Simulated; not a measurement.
# Stack of 1T-CoClBr under alpha-Ga2S3 ferroelectric layer, shifted by a third of the diagonal in a perpendicular field, part 2 of 4

Aim: how the stack of 1T-CoClBr under alpha-Ga2S3 ferroelectric layer, shifted by a third of the diagonal screens a field along its normal, and what the field does to its bands. A positive field points along +c.

Plane-wave DFT, PBE-D3(BJ), built-in PAW.

So far. Step 2 (Relaxation): The lattice constant a goes from 3.643 to 3.600 Å.

**3. Atoms held, field 0**

A sawtooth potential applies the field, turning back in the middle of the vacuum. With the dipole correction the typed value is the field outside the slab. The induced dipole is small, so the SCF threshold is tight.

The cell differs from the one that the last finished run ended in (c 53.648 → 30.334 Å).

input.yaml

```yaml
crystal:
  lattice:
    - [3.5995484713, 0.0, 0.0]
    - [-1.7997742356, 3.1173004183, 0.0]
    - [0.0, 0.0, 30.3342997361]
  atoms:
    - { symbol: Br, position: [0.6666666667, 0.3333333333, 0.2966938442], spin: 0.19 }
    - { symbol: Co, position: [0.0, 0.0, 0.3458452146], spin: 2.46 }
    - { symbol: Cl, position: [0.3333333333, 0.6666666667, 0.388007395], spin: 0.16 }
    - { symbol: S, position: [0.3333333333, 0.6666666667, 0.5072423169] }
    - { symbol: Ga, position: [0.6666666667, 0.3333333333, 0.5420092679] }
    - { symbol: S, position: [0.6666666667, 0.3333333333, 0.6147816249] }
    - { symbol: Ga, position: [0.0, 0.0, 0.6652950414] }
    - { symbol: S, position: [0.3333333333, 0.6666666667, 0.7033061558] }
magnetization:
  spin_polarized: true
kpoints:
  mp_grid: { grid: [18, 18, 1] }
  band_path:
    path: [[0, 0, 0], [0.5, 0, 0], [0.33333333, 0.33333333, 0], [0, 0, 0]]
    npoints: 16
hamiltonian:
  xc: pbe
  dispersion: d3bj
scf:
  occupations: { method: fermi_dirac, width: 0.05 }
  convergence: { dr2_threshold: 1.0e-10 }
efield:
  axis: 3
  dipole_correction: true
  ramp_position: 0.97
  ramp_width: 0.06
  amplitude: 0
output:
  dos: { projected: true, e_range: [-6, 5] }
  bader: true
  write_potential: true
  write_density: true
  volumetric_format: npy
  elf: true
```

The run is started by

```
dft run input.yaml --threads 4 --pin off --max-ram 12288MiB --backend cpu --events-out ev --progress --plain --runs-dir out
```

Numbers of over 12 decimals in the logs are rounded to 6 here.

Output:

```text
[...]
Crystal: 8 atoms, lattice volume = 340.377 Å³
Basis set: ecut = 420 eV, 6545 PW (Γ)
Bands: 47, of which v1, the nominal top of the filled ones, is band 38 counted from 1 (37 counted from 0)
Symmetry: 6 space group operations
k-points: 37 of 324 (time reversal used)
[...]
Starting moments: Σ|m| = 2.81 μB on 3 of 8 sites
[...]
SCF iter   1: F=—  HF=-19266.492565 eV  |F-HF|=—  |Δ(HF+E_count)|=         —  Δρ=1.93e-2 (↑1.93e-2 ↓1.67e-2)  dr2=3.84e0  dr2_m=3.09e-1  M=3.000 μB ∫|m|=3.010 μB  β_m=1.00  ethr=3.10e-3  p=0.000 e·Å  D=2.32e-8 V/Å  ΔV_dip=-0.00 eV  dr2_dipole=2.10e-1  V_vac-E_F(+/−)=5.42/5.42 eV  ⟨swp⟩=10.0  Hψ=17122  notcnv=0  defer=32
[...]
efield: sawtooth ramp at fractional position 0.9700 (set: `efield.ramp_position`, or a place that a band, a saddle search or an elastic batch's reference lends), width 0.0600; the density the first Hamiltonian is built on has a dipole p = 0.000 e·Å; the dipole correction subtracts the counter field D = 2.32e-8 V/Å, which shifts the + side's vacuum level by -0.00 eV against the − side's; the planar-averaged density in the ramp window peaks in size at 3.3e-6 e/Å³
[...]
SCF iter   2: F=—  HF=-19266.470890 eV  |F-HF|=—  |Δ(HF+E_count)|=   2.17e-2  Δρ=1.41e-2 (↑8.70e-3 ↓1.41e-2)  dr2=8.70e0  dr2_m=6.89e-2  M=2.716 μB ∫|m|=2.747 μB  β_m=0.25  ethr=3.10e-3  p=-0.206 e·Å  D=-1.09e-1 V/Å  ΔV_dip=3.32 eV  dr2_dipole=4.49e0  V_vac-E_F(+/−)=8.03/4.72 eV  ⟨swp⟩=3.3  Hψ=6403  notcnv=0  defer=175  recentre
density mixer auto → msr1: a metal under ldos (density of states about μ 0.86 of a free-electron gas's, 62 screened modes)
SCF iter   3: F=—  HF=-19266.705332 eV  |F-HF|=—  |Δ(HF+E_count)|=   2.34e-1  Δρ=1.00e-2 (↑8.58e-3 ↓1.00e-2)  dr2=6.70e-1  dr2_m=7.43e-2  M=3.000 μB ∫|m|=3.015 μB  β_m=0.44  ethr=3.10e-3  p=-0.086 e·Å  D=-4.57e-2 V/Å  ΔV_dip=1.38 eV  dr2_dipole=5.75e-3  V_vac-E_F(+/−)=6.62/5.24 eV  ⟨swp⟩=2.9  Hψ=4619  notcnv=0  defer=195
[...]
SCF iter  20: F=-19267.259445 eV  HF=-19267.259445 eV  |F-HF|=7.28e-11  |Δ(HF+E_count)|=  6.91e-11  Δρ=3.97e-8 (↑3.27e-8 ↓3.97e-8)  dr2=3.94e-11  dr2_m=2.09e-12  M=2.981 μB ∫|m|=3.018 μB  ethr=1.00e-12  p=-0.065 e·Å  D=-3.43e-2 V/Å  ΔV_dip=1.04 eV  dr2_dipole=5.88e-12  V_vac-E_F(+/−)=6.71/5.67 eV  ⟨swp⟩=15.3  Hψ=13834  notcnv=0
[...]
SCF 1 converged in 20 iterations: F = -19267.259445 eV  dr2 = 3.94e-11
[...]
NSCF: frozen V_eff on 49 k-points
efield: sawtooth ramp at fractional position 0.9700 (kept from the solve that this one continues, or follows in the run), width 0.0600; the density the first Hamiltonian is built on has a dipole p = -0.065 e·Å; the dipole correction subtracts the counter field D = -3.43e-2 V/Å, which shifts the + side's vacuum level by +1.04 eV against the − side's; the planar-averaged density in the ramp window peaks in size at 1.9e-6 e/Å³
SCF converged after 20 iterations
Magnetization: 2.9805 μB (38.9903 up, 36.0097 down)
Absolute magnetization: 3.0166 μB (∫|ρ↑−ρ↓|, with the PAW one-centre terms)
[...]
Per-site moments (μB) at R_I (Å): [(0.190389, 1.055058), (2.457892, 1.006589), (0.161588, 1.006589), (0.00123956, 0.961325), (0.000109908, 0.910593), (0.00034333, 0.910593), (1.6709368217396043e-5, 0.980364), (0.000179948, 0.980364)]
Free energy (F): -19267.259445 eV
[...]
Internal energy: -19267.250205 eV  (E = F + TS)
E sigma→0 (E₀):  -19267.254825 eV
Entropy (-TS):   -0.009240 eV (-1.155 meV/atom)
Fermi energy:    -0.099566 eV
Dipole field:    D = -0.034331 V/Å  (p = -0.064578 e·Å, saw-weighted, corrected)
Work function:   Φ+ = 6.7115 eV   Φ− = 5.6701 eV
Levels:          The Fermi level and band energies are counted from a zero that moves with the ramp; work functions are not
[...]
--- Band table (eV; the first three rows and the last of 74) ---
  k-point 0 ↑: bands = [... 34 lower, -0.4917, -0.4204, -0.4204, -0.3772, -0.3772, 1.6698, 2.9531, 3.7258, ... 5 higher]
  k-point 1 ↑: bands = [... 34 lower, -0.6636, -0.5346, -0.4440, -0.4304, -0.2720, 1.8624, 3.1137, 3.8437, ... 5 higher]
  k-point 2 ↑: bands = [... 34 lower, -0.9270, -0.8165, -0.7084, -0.5049, -0.1962, 2.2573, 3.3801, 4.1285, ... 5 higher]
  k-point 36 ↓: bands = [... 34 lower, -0.4319, -0.3462, -0.0238, 1.0989, 1.2828, 2.3607, 3.1423, 4.5719, ... 5 higher]
--- Bader charges: 8 sites ---
  site symbol  charge [e]  shift [e]    m [muB]
     0     Br     -0.4578     0.0030     0.2711
     1     Co      1.0115     0.0059     2.4978
     2     Cl     -0.5746     0.0030     0.2078
     3      S     -0.8010     0.0028     0.0026
     4     Ga      1.1919     0.0045     0.0003
     5      S     -0.8789     0.0013     0.0006
     6     Ga      1.2723     0.0014     0.0000
     7      S     -0.7634     0.0018     0.0003
  estimated error of the sums over rays = 4.8e-4 e
```

Elapsed: 88 s, on 4 threads of Arm Neoverse V2, shared host; peak memory 1.6 GiB; 5.8 min of CPU time.

This step gave:

- energy at zero smearing: -19267.2548 eV
- total moment: 2.981 μB
- site moments: 0.1904, 2.458, 0.1616, 0.001240, 1.10e-4, 3.43e-4, 1.67e-5, 1.80e-4 μB
- dipole along the normal: -0.06458 e·Å
- gap along the path: 0.158 eV
- step between the vacuum levels: 1.041 eV
- ionisation energy, upper face: 6.794 eV
- electron affinity, upper face: 6.636 eV
- ionisation energy, lower face: 5.752 eV
- gap, the smaller of path and mesh: 0.158 eV

Running mean over a fixed 2.7 Å (it still follows the layers) of the planar mean; the ramp of the sawtooth is left out. The electron's electrostatic potential energy less the Fermi level by z:

| z (Å) | electron's electrostatic potential energy less the Fermi level (eV) |
| --- | --- |
| 4 | 5.67 |
| 5 | 5.67 |
| 6 | 5.64 |
| 7 | 4.96 |
| 8 | -0.0607 |
| 9 | -4.23 |
| 10 | -7.08 |
| 11 | -5.70 |
| 12 | -1.86 |
| 13 | 2.25 |
| 14 | 2.45 |
| 15 | -2.31 |
| 16 | -5.03 |
| 17 | -2.93 |
| 18 | -1.71 |
| 19 | -2.71 |
| 20 | -4.35 |
| 21 | -3.35 |
| 22 | 0.562 |
| 23 | 5.11 |
| 24 | 6.63 |
| 25 | 6.71 |
| 26 | 6.71 |
| 27 | 6.71 |

The density of states has structure finer than the step of the table below, so its rows give means over 0.25 eV, whole bins alone (the curve runs from -6 to 2.05 eV). Peaks (eV: height): total -4.950: 13.6, -4.460: 13.1, -4.260: 13.9, -4.070: 12.7, -0.950: 12.2, -0.540: 16.2, 0.310: 15.2; up -4.950: 12.1, -4.460: 11.5, -4.400: 9.15, -4.260: 9.81, -4.070: 10.5, -1.970: 8.95, -1.860: 9.22; down -3.460: 7.60, -3.410: 8.16, -0.620: 7.27, -0.540: 8.30, -0.270: 8.94, 0.310: 15.2, 1.470: 8.27.

Table of density of states by energy, zero at the Fermi level of the run, which the smearing sets inside the gap; means over each step; values in states/eV a cell:

| energy (eV) | total | up | down |
| --- | --- | --- | --- |
| -5.75 | 1.73 | 1.25 | 0.473 |
| -5.50 | 2.89 | 1.77 | 1.12 |
| -5.25 | 3.43 | 1.96 | 1.48 |
| -5.00 | 4.78 | 3.35 | 1.43 |
| -4.75 | 4.29 | 1.55 | 2.74 |
| -4.50 | 6.52 | 4.58 | 1.94 |
| -4.25 | 8.17 | 4.95 | 3.22 |
| -4.00 | 6.10 | 3.91 | 2.18 |
| -3.75 | 5.31 | 2.58 | 2.73 |
| -3.50 | 8.70 | 3.25 | 5.45 |
| -3.25 | 7.21 | 3.46 | 3.75 |
| -3.00 | 6.54 | 4.45 | 2.09 |
| -2.75 | 8.23 | 4.13 | 4.10 |
| -2.50 | 6.86 | 3.01 | 3.85 |
| -2.25 | 6.33 | 2.71 | 3.62 |
| -2.00 | 7.80 | 5.27 | 2.53 |
| -1.75 | 6.91 | 5.30 | 1.60 |
| -1.50 | 2.90 | 1.69 | 1.21 |
| -1.25 | 3.22 | 1.93 | 1.29 |
| -1.00 | 7.10 | 4.80 | 2.30 |
| -0.75 | 7.43 | 3.94 | 3.49 |
| -0.50 | 9.27 | 4.29 | 4.98 |
| -0.25 | 5.07 | 1.51 | 3.56 |
| 0.00 | 0.537 | 0.0935 | 0.443 |
| 0.25 | 4.49 | 0 | 4.49 |
| 0.50 | 0 | 0 | 0 |
| 0.75 | 0 | 0 | 0 |
| 1.00 | 0.0896 | 0 | 0.0896 |
| 1.25 | 3.53 | 0 | 3.53 |
| 1.50 | 4.32 | 0 | 4.32 |
| 1.75 | 0.306 | 0.140 | 0.166 |

Projected DOS per atom over height of the atomic layer and energy from the Fermi level. Layers: Br Co Cl S Ga S Ga S from below.

Values in states/eV, 22 rows by 8 columns, each cell a mean:
```
0.00 0.00 0.00 0.14 0.22 0.06 0.23 0.14
0.45 2.16 0.31 0.00 0.00 0.00 0.00 0.00
0.29 1.87 0.25 0.00 0.00 0.00 0.00 0.00
0.00 0.00 0.00 0.00 0.00 0.00 0.00 0.00
0.04 1.04 0.04 0.00 0.00 0.00 0.00 0.00
0.03 1.51 0.02 0.00 0.00 0.07 0.00 0.06
0.33 2.66 0.14 0.07 0.03 1.54 0.07 1.17
1.22 3.26 0.63 0.13 0.06 1.46 0.12 1.85
0.83 1.08 0.54 0.29 0.13 1.05 0.20 2.47
0.09 0.15 0.07 0.26 0.05 0.78 0.20 0.92
0.65 3.24 0.66 0.51 0.08 0.86 0.27 0.84
0.95 1.26 0.60 1.22 0.16 0.96 0.42 0.82
1.73 0.94 0.80 1.56 0.25 0.70 0.39 0.73
1.89 1.85 0.73 1.40 0.31 0.41 0.26 0.45
1.61 1.33 1.73 1.24 0.38 0.44 0.25 0.40
0.99 0.77 1.62 1.30 0.47 0.91 0.44 0.64
0.72 0.87 0.92 1.06 0.51 0.77 0.34 0.36
0.80 1.76 1.76 0.80 0.45 1.00 0.50 0.47
1.21 0.73 1.76 0.41 0.20 0.07 0.09 0.09
1.07 0.66 1.68 0.14 0.06 0.09 0.13 0.12
0.57 0.54 1.11 0.10 0.05 0.13 0.20 0.17
0.16 0.15 0.28 0.08 0.06 0.19 0.36 0.27
```
Columns: height of the atomic layer (Å) from 9 to 21.3 (not evenly spaced); rows upwards: energy from the Fermi level (eV) from -5.96 to 2.05.

Projected DOS per atom, spin up over height of the atomic layer and energy from the Fermi level. Layers: Br Co Cl S Ga S Ga S from below.

Ten even steps from '0' (0.00 states/eV) to '9' (3.18 states/eV), each cell a mean:
```
00000000
00000000
00000000
00000000
00000000
00000000
00000201
33100202
23100103
00000101
19100101
03010101
11120101
24120000
22110000
11020101
12110100
15310100
11200000
21300000
11200000
00000000
```
Columns: height of the atomic layer (Å) from 9 to 21.3 (not evenly spaced); rows upwards: energy from the Fermi level (eV) from -5.96 to 2.05.

Projected DOS per atom, spin down over height of the atomic layer and energy from the Fermi level. Layers: Br Co Cl S Ga S Ga S from below.

Ten even steps from '_' (0.00 states/eV) to '@' (2.58 states/eV), each cell a mean:
```
________________
..%%..__________
..##____________
________________
__==____________
__++____________
__@@______::__::
__%%______::__--
__________::__==
__________..__..
______..__..__..
::__..::__..__..
++....::__..__..
==..__::________
--..==::________
::..++::__..__..
____::::....____
..__::..__..____
--__==__________
..__::__________
____..__________
________________
```
Columns: height of the atomic layer (Å) from 9 to 21.3 (not evenly spaced); rows upwards: energy from the Fermi level (eV) from -5.96 to 2.05.

Deep bands are left out, so band numbers here count from the lowest band kept and differ from the log's. The electronic bands at the labelled points (eV, zero at the Fermi level of the run, which the smearing sets inside the gap; # counts the bands kept):

| point | up #17 | up #18 | up #19 | up #20 | down #14 | down #16 | down #17 | down #18 |
| --- | --- | --- | --- | --- | --- | --- | --- | --- |
| Γ | -0.32 | -0.32 | -0.28 | -0.28 | -0.39 | -0.28 | -0.28 | 0.16 |
| halfway | -1.17 | -0.96 | -0.55 | -0.15 | -0.96 | -0.37 | -0.15 | 0.31 |
| M | -0.94 | -0.79 | -0.52 | -0.36 | -0.94 | -0.36 | -0.25 | 0.20 |
| halfway | -1.42 | -0.94 | -0.78 | -0.55 | -1.42 | -0.49 | -0.25 | 0.15 |
| K | -1.69 | -1.17 | -0.85 | -0.50 | -2.00 | -0.33 | -0.25 | 0.08 |
| halfway | -1.04 | -0.97 | -0.85 | -0.66 | -0.96 | -0.56 | -0.38 | 0.30 |
| Γ | -0.32 | -0.32 | -0.28 | -0.28 | -0.39 | -0.28 | -0.28 | 0.16 |

Spin density in the ca plane at fractional y = 0.333, with atoms of Br and Ga and S within 0.2 Å of it.

Ten even steps from '0' (-0.007 e/Å³) to '9' (0.064 e/Å³), each cell a mean:
```
00000000001111345421110011111000000000000000
00000000001112467763100011111000000000000000
00000000001112440395100011111000000000000000
00000000001112453684100011111000000000000000
00000000001112367641100011111000000000000000
00000000000111233211220011111000000000000000
00000000000111111001452011111100000000000000
00000000000111111000572011111100000000000000
00000000000111122101231011111100000000000000
```
Columns run along c (16.0 Å, from fractional 0.10 to 0.63 of the cell), rows up along a (3.6 Å). Atoms in or near the plane, at fractional coordinates: Br at (0.30, 0.67), Ga at (0.54, 0.67), S at (0.61, 0.67).

Valence density in the ca plane at fractional y = 0.333, with atoms of Br and Ga and S within 0.2 Å of it. It is the smooth field of the valence electrons, not physical close to the nuclei.

Ten steps, logarithmic in the rise over the least value, from '0' (0 e/Å³) to '9' (37 e/Å³), each cell a mean:
```
00000000122210000000000000011111011122100000
00000001222221000000000000012453112222210000
00000002211221000000000000013896222212210000
00000002222221000000000000013685222222210000
00000001222210000000000000011232112222100000
00000000111110000100000000011110000111100111
00000000000001111110000000111100000000001111
00000000000001111110000000111100000000011111
00000000001100011110000000111100000000001111
```
Columns run along c (16.0 Å, from fractional 0.18 to 0.71 of the cell), rows up along a (3.6 Å). Atoms in or near the plane, at fractional coordinates: Br at (0.30, 0.67), Ga at (0.54, 0.67), S at (0.61, 0.67).

Electrostatic potential energy in the ca plane at fractional y = 0.333, with atoms of Br and Ga and S within 0.2 Å of it. With pseudopotentials it is smooth inside the atoms' cores, unlike the true potential.

Ten even steps from '0' (-40 eV) to '9' (6 eV), each cell a mean:
```
99999999999999875678999999999999998765688876
99999999999999610027999999999999987533367510
99999999999998400006999999999999986433346212
99999999999998500016999999999999987433357301
99999999999999841258999999999999998644578742
99999999999999988888889999999999988877889988
99999999999999999998888888999999988888999999
99999999999999999998878888999999987889999999
99999999999999999988888889999999988888899999
```
Columns run along c (16.0 Å, from fractional 0.10 to 0.63 of the cell; values clipped at the 3rd and 97th percentile), rows up along a (3.6 Å). Atoms in or near the plane, at fractional coordinates: Br at (0.30, 0.67), Ga at (0.54, 0.67), S at (0.61, 0.67).

The gap is 0.16 eV, with the valence edge 6.79 eV and the conduction edge 6.64 eV under the upper vacuum level.

**4. Single point, field 0.05 V/Å**

Changes to input.yaml since step 3:

```diff
@@ -32,6 +32,4 @@
   ramp_width: 0.06
-  amplitude: 0
+  amplitude: 0.05
 output:
-  dos: { projected: true, e_range: [-6, 5] }
-  bader: true
   write_potential: true
@@ -39,2 +37 @@
   volumetric_format: npy
-  elf: true
```

Output:

```text
[...]
Crystal: 8 atoms, lattice volume = 340.377 Å³
Basis set: ecut = 420 eV, 6545 PW (Γ)
Bands: 47, of which v1, the nominal top of the filled ones, is band 38 counted from 1 (37 counted from 0)
Symmetry: 6 space group operations
k-points: 37 of 324 (time reversal used)
[...]
Starting moments: Σ|m| = 2.81 μB on 3 of 8 sites
[...]
k-point 1 ↑: bands = [... 34 lower, -0.6568, -0.5429, -0.4524, -0.4238, -0.2651, 1.8678, 3.1233, 3.8214, ... 5 higher]
  k-point 2 ↑: bands = [... 34 lower, -0.9200, -0.8244, -0.7012, -0.5134, -0.1895, 2.2626, 3.3887, 4.1084, ... 5 higher]
  k-point 36 ↓: bands = [... 34 lower, -0.4360, -0.3509, -0.0302, 1.0947, 1.2781, 2.3673, 3.1472, 4.5775, ... 5 higher]
[key lines of the parts left out:]
SCF converged after 21 iterations
Magnetization: 2.9778 μB (38.9889 up, 36.0111 down)
Free energy (F): -19267.257293 eV
Fermi energy:    -0.100319 eV
Dipole field:    D = -0.011424 V/Å  (p = -0.021488 e·Å, saw-weighted, corrected)
```

The job ended after 74 s (4 threads; peak memory 1.6 GiB).

The dipole is -0.0215 e·Å, 0.0431 e·Å from its value without field, and the gap 0.145 eV.

**5. Single point, field -0.05 V/Å**

Changes to input.yaml since step 4:

```diff
@@ -32,3 +32,3 @@
   ramp_width: 0.06
-  amplitude: 0.05
+  amplitude: -0.05
 output:
```

Output:

```text
[...]
Crystal: 8 atoms, lattice volume = 340.377 Å³
Basis set: ecut = 420 eV, 6545 PW (Γ)
Bands: 47, of which v1, the nominal top of the filled ones, is band 38 counted from 1 (37 counted from 0)
Symmetry: 6 space group operations
k-points: 37 of 324 (time reversal used)
[...]
Starting moments: Σ|m| = 2.81 μB on 3 of 8 sites
[...]
k-point 1 ↑: bands = [... 34 lower, -0.6711, -0.5257, -0.4377, -0.4349, -0.2796, 1.8566, 3.1033, 3.8648, ... 5 higher]
  k-point 2 ↑: bands = [... 34 lower, -0.9347, -0.8080, -0.7162, -0.4958, -0.2036, 2.2515, 3.3707, 4.1464, ... 5 higher]
  k-point 36 ↓: bands = [... 34 lower, -0.4272, -0.3410, -0.0168, 1.1037, 1.2881, 2.3534, 3.1369, 4.5657, ... 5 higher]
[key lines of the parts left out:]
SCF converged after 21 iterations
Magnetization: 2.9832 μB (38.9916 up, 36.0084 down)
Free energy (F): -19267.263749 eV
Fermi energy:    -0.098624 eV
Dipole field:    D = -0.057192 V/Å  (p = -0.107581 e·Å, saw-weighted, corrected)
```

Run time: 75 s. Hardware: 4 threads; peak memory 1.6 GiB.

The dipole is -0.108 e·Å, -0.0430 e·Å from its value without field, and the gap 0.172 eV.

**6. Single point, field 0.1 V/Å**

Changes to input.yaml since step 5:

```diff
@@ -30,5 +30,5 @@
   dipole_correction: true
-  ramp_position: 0.97
-  ramp_width: 0.06
-  amplitude: -0.05
+  ramp_position: 0.9588
+  ramp_width: 0.0775
+  amplitude: 0.1
 output:
```

Output:

```text
[...]
Crystal: 8 atoms, lattice volume = 340.377 Å³
Basis set: ecut = 420 eV, 6545 PW (Γ)
Bands: 47, of which v1, the nominal top of the filled ones, is band 38 counted from 1 (37 counted from 0)
Symmetry: 6 space group operations
k-points: 37 of 324 (time reversal used)
[...]
Starting moments: Σ|m| = 2.81 μB on 3 of 8 sites
[...]
k-point 1 ↑: bands = [... 34 lower, -0.6441, -0.5441, -0.4538, -0.4112, -0.2523, 1.8792, 3.1388, 3.8039, ... 5 higher]
  k-point 2 ↑: bands = [... 34 lower, -0.9071, -0.8252, -0.6881, -0.5148, -0.1768, 2.2739, 3.4032, 4.0921, ... 5 higher]
  k-point 36 ↓: bands = [... 34 lower, -0.4330, -0.3483, -0.0297, 1.0976, 1.2806, 2.3799, 3.1581, 4.5892, ... 5 higher]
[key lines of the parts left out:]
SCF converged after 20 iterations
Magnetization: 2.9750 μB (38.9875 up, 36.0125 down)
Free energy (F): -19267.257298 eV
Fermi energy:    -0.094393 eV
Dipole field:    D = 0.011525 V/Å  (p = 0.021680 e·Å, saw-weighted, corrected)
```

Wall time 73 s (4 threads); peak memory 1.6 GiB.

The dipole is 0.0217 e·Å, 0.0863 e·Å from its value without field, and the gap 0.133 eV.

**7. Single point, field 0.2 V/Å**

Changes to input.yaml since step 6:

```diff
@@ -32,3 +32,3 @@
   ramp_width: 0.0775
-  amplitude: 0.1
+  amplitude: 0.2
 output:
```

Output:

```text
[...]
Crystal: 8 atoms, lattice volume = 340.377 Å³
Basis set: ecut = 420 eV, 6545 PW (Γ)
Bands: 47, of which v1, the nominal top of the filled ones, is band 38 counted from 1 (37 counted from 0)
Symmetry: 6 space group operations
k-points: 37 of 324 (time reversal used)
[...]
Starting moments: Σ|m| = 2.81 μB on 3 of 8 sites
[...]
k-point 1 ↑: bands = [... 34 lower, -0.6297, -0.5546, -0.4645, -0.3966, -0.2371, 1.8917, 3.1590, 3.7518, ... 5 higher]
  k-point 2 ↑: bands = [... 34 lower, -0.8922, -0.8348, -0.6723, -0.5255, -0.1622, 2.2863, 3.4215, 4.0379, ... 5 higher]
  k-point 36 ↓: bands = [... 34 lower, -0.4348, -0.3512, -0.0367, 1.0954, 1.2775, 2.3947, 3.1697, 4.6022, ... 5 higher]
[key lines of the parts left out:]
SCF converged after 19 iterations
Magnetization: 2.9694 μB (38.9847 up, 36.0153 down)
Free energy (F): -19267.263789 eV
Fermi energy:    -0.091582 eV
Dipole field:    D = 0.057507 V/Å  (p = 0.108172 e·Å, saw-weighted, corrected)
```

The job ended after 73 s (4 threads; peak memory 1.6 GiB).

The dipole is 0.108 e·Å, 0.173 e·Å from its value without field, and the gap 0.111 eV.

[end of part 2 of 4]

[Logs are printed without paths, hosts, clocks, repeated set-up lines and the standing remarks that a program may print on its own settings, such as how far it seeks lower states.]

[Hosts, paths, dates, database ids (printed as entryN), source tags and the programs' standing remarks are cut or masked in the printed files.]

[Maps of the electrostatic potential energy from the program leave out the sawtooth potential of an applied field or a dipole correction, so their vacuum need not be flat; planar profiles and work functions include it.]
